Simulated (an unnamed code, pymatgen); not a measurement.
# Simulating diffraction from Li3Cr

Wanted: positions, intensities and indices of the lines of Li3Cr. A made-up structure: cell and coordinates come from a PBEsol relaxation of a made-up starting structure.

Library: pymatgen 2026.9.24; kinematic powder X-ray diffraction, neutral independent atoms without anomalous dispersion, Lorentz-polarisation factor of an unpolarised beam without monochromator. For the neutron runs: kinematic powder neutron diffraction, constant wavelength, bound coherent scattering lengths of natural elements, Lorentz factor 1/(sin² θ cos θ), nuclear scattering alone.

## Run 1: Fe Kα (mean) X-rays, λ = 1.93735 Å

POSCAR:

```
sample
1.0
    4.1526190800     0.0000000000     0.0000000000
    0.0000000000     4.1526190800     0.0000000000
    0.0000000000     0.0000000000     4.1526190800
Cr Li
1 3
Direct
0.00000000 0.00000000 0.00000000
0.50000000 0.50000000 0.00000000
0.50000000 0.00000000 0.50000000
0.00000000 0.50000000 0.50000000
```

File run.py:

```python
from pymatgen.analysis.diffraction.xrd import XRDCalculator
from pymatgen.core import Structure

s = Structure.from_file("POSCAR")
print(s.composition.formula, "|", len(s), "sites | density %.3f g/cm^3" % s.density)
calc = XRDCalculator(wavelength="FeKa", debye_waller_factors={"Cr": 1.66, "Li": 2.23})
pat = calc.get_pattern(s, two_theta_range=(10, 90))
print("2theta      d       I   hkl x multiplicity")
for tt, d, i, hkls in zip(pat.x, pat.d_hkls, pat.y, pat.hkls):
    if i >= 1:
        print("%7.3f %7.4f %7.2f  " % (tt, d, i) + " ".join("(" + " ".join(map(str, h["hkl"])) + ")x%d" % h["multiplicity"] for h in hkls))
```

```console
$ python run.py
```

```text
Li3 Cr1 | 4 sites | density 1.689 g/cm^3
2theta      d       I   hkl x multiplicity
 26.979  4.1526  100.00  (1 0 0)x6
 38.524  2.9363   74.81  (1 1 0)x12
 47.661  2.3975   50.63  (1 1 1)x8
 55.619  2.0763   22.50  (2 0 0)x6
 62.880  1.8571   28.87  (2 1 0)x24
 69.694  1.6953   19.87  (2 1 1)x24
 82.567  1.4682   11.48  (2 2 0)x12
 88.823  1.3842   11.34  (3 0 0)x6 (2 2 1)x24
```

Time and hardware: 1.9 s on 4 threads of Intel(R) Xeon(R) Platinum 8259CL CPU @ 2.50GHz (Skylake/Cascade Lake), with other jobs on the host, peak memory 0.16 GiB.

8 lines are printed; the strongest is 100 at 26.98° (d = 4.153 Å).

## Run 2: neutrons of λ = 1.622 Å

sample.cif:

```cif
data_sample
_cell_length_a 4.15262
_cell_length_b 4.15262
_cell_length_c 4.15262
_cell_angle_alpha 90.0000
_cell_angle_beta 90.0000
_cell_angle_gamma 90.0000
_space_group_name_H-M_alt 'Pm-3m'
_space_group_IT_number 221
loop_
_space_group_symop_operation_xyz
  'x,y,z'
  '-x,-y,-z'
  '-y,x,z'
  'y,-x,-z'
  '-x,-y,z'
  'x,y,-z'
  'y,-x,z'
  '-y,x,-z'
  'x,-y,-z'
  '-x,y,z'
  '-y,-x,-z'
  'y,x,z'
  '-x,y,-z'
  'x,-y,z'
  'y,x,-z'
  '-y,-x,z'
  'z,x,y'
  '-z,-x,-y'
  'z,-y,x'
  '-z,y,-x'
  'z,-x,-y'
  '-z,x,y'
  'z,y,-x'
  '-z,-y,x'
  '-z,x,-y'
  'z,-x,y'
  '-z,-y,-x'
  'z,y,x'
  '-z,-x,y'
  'z,x,-y'
  '-z,y,x'
  'z,-y,-x'
  'y,z,x'
  '-y,-z,-x'
  'x,z,-y'
  '-x,-z,y'
  '-y,z,-x'
  'y,-z,x'
  '-x,z,y'
  'x,-z,-y'
  '-y,-z,x'
  'y,z,-x'
  '-x,-z,-y'
  'x,z,y'
  'y,-z,-x'
  '-y,z,x'
  'x,-z,y'
  '-x,z,-y'
loop_
_atom_site_label
_atom_site_type_symbol
_atom_site_fract_x
_atom_site_fract_y
_atom_site_fract_z
_atom_site_occupancy
  Cr1 Cr 0.000000 0.000000 0.000000 1
  Li1 Li 0.500000 0.500000 0.000000 1
```

run.py:

```python
from pymatgen.analysis.diffraction.neutron import NDCalculator
from pymatgen.core import Structure

s = Structure.from_file("sample.cif")
print(s.composition.formula, "|", len(s), "sites | density %.3f g/cm^3" % s.density)
calc = NDCalculator(wavelength=1.622)
pat = calc.get_pattern(s, two_theta_range=(5, 80))
print("two_theta,d_spacing,intensity,reflections")
for tt, d, i, hkls in zip(pat.x, pat.d_hkls, pat.y, pat.hkls):
    if i < 2:
        continue
    print(f"{tt:.3f},{d:.4f},{i:.2f}," + " ".join("(" + " ".join(map(str, h["hkl"])) + ")x%d" % h["multiplicity"] for h in hkls))
```

```console
$ python run.py
```

```text
Li3 Cr1 | 4 sites | density 1.689 g/cm^3
two_theta,d_spacing,intensity,reflections
22.524,4.1526,98.00,(1 0 0)x6
32.066,2.9363,100.00,(1 1 0)x12
39.543,2.3975,6.32,(1 1 1)x8
45.983,2.0763,3.63,(2 0 0)x6
51.787,1.8571,85.47,(2 1 0)x24
57.159,1.6953,72.96,(2 1 1)x24
67.062,1.4682,4.01,(2 2 0)x12
71.733,1.3842,65.89,(3 0 0)x6 (2 2 1)x24
76.280,1.3132,48.88,(3 1 0)x24
```

It took 1.6 s on 4 threads of Intel(R) Xeon(R) Platinum 8259CL CPU @ 2.50GHz (Skylake/Cascade Lake), with other jobs on the host, peak memory 0.16 GiB.

9 lines are printed; the strongest is 110 at 32.07° (d = 2.936 Å).

## Run 3: Cu Kα (mean) X-rays, λ = 1.54184 Å

File run.py:

```python
from pymatgen.analysis.diffraction.xrd import XRDCalculator
from pymatgen.core import Structure

s = Structure.from_file("sample.cif")
print(s.composition.formula, "|", len(s), "sites | density %.3f g/cm^3" % s.density)
calc = XRDCalculator(wavelength="CuKa", debye_waller_factors={"Cr": 0.79, "Li": 0.92})
pat = calc.get_pattern(s, two_theta_range=(10, 80))
print("two_theta,d_spacing,intensity,reflections")
for tt, d, i, hkls in zip(pat.x, pat.d_hkls, pat.y, pat.hkls):
    if i < 1:
        continue
    print(f"{tt:.3f},{d:.4f},{i:.2f}," + " ".join("(" + " ".join(map(str, h["hkl"])) + ")x%d" % h["multiplicity"] for h in hkls))
```

```console
$ python run.py
```

```text
Li3 Cr1 | 4 sites | density 1.689 g/cm^3
two_theta,d_spacing,intensity,reflections
21.398,4.1526,100.00,(1 0 0)x6
30.442,2.9363,78.73,(1 1 0)x12
37.513,2.3975,56.54,(1 1 1)x8
43.591,2.0763,26.29,(2 0 0)x6
49.054,1.8571,34.23,(2 1 0)x24
54.096,1.6953,24.02,(2 1 1)x24
63.348,1.4682,14.22,(2 2 0)x12
67.689,1.3842,13.11,(3 0 0)x6 (2 2 1)x24
71.898,1.3132,8.43,(3 1 0)x24
76.009,1.2521,14.58,(3 1 1)x24
```

It took 1.7 s on 4 threads of Intel(R) Xeon(R) Platinum 8259CL CPU @ 2.50GHz (Skylake/Cascade Lake), on a shared host, peak memory 0.17 GiB.

10 lines are printed; the strongest is 100 at 21.40° (d = 4.153 Å).

**Reading.** The cell of run 1 is cubic, Pm-3m. In the true structure no condition holds for general hkl: the lattice is primitive. The space group sets no further condition on zones or rows. Absences alone leave P23, Pm-3, P432, P-43m and Pm-3m; intensities must choose among them.

[Logs are printed without paths, hosts, clocks, repeated set-up lines and the standing remarks that a program may print on its own settings, such as how far it seeks lower states.]

[A formula made up here can match a known compound.]
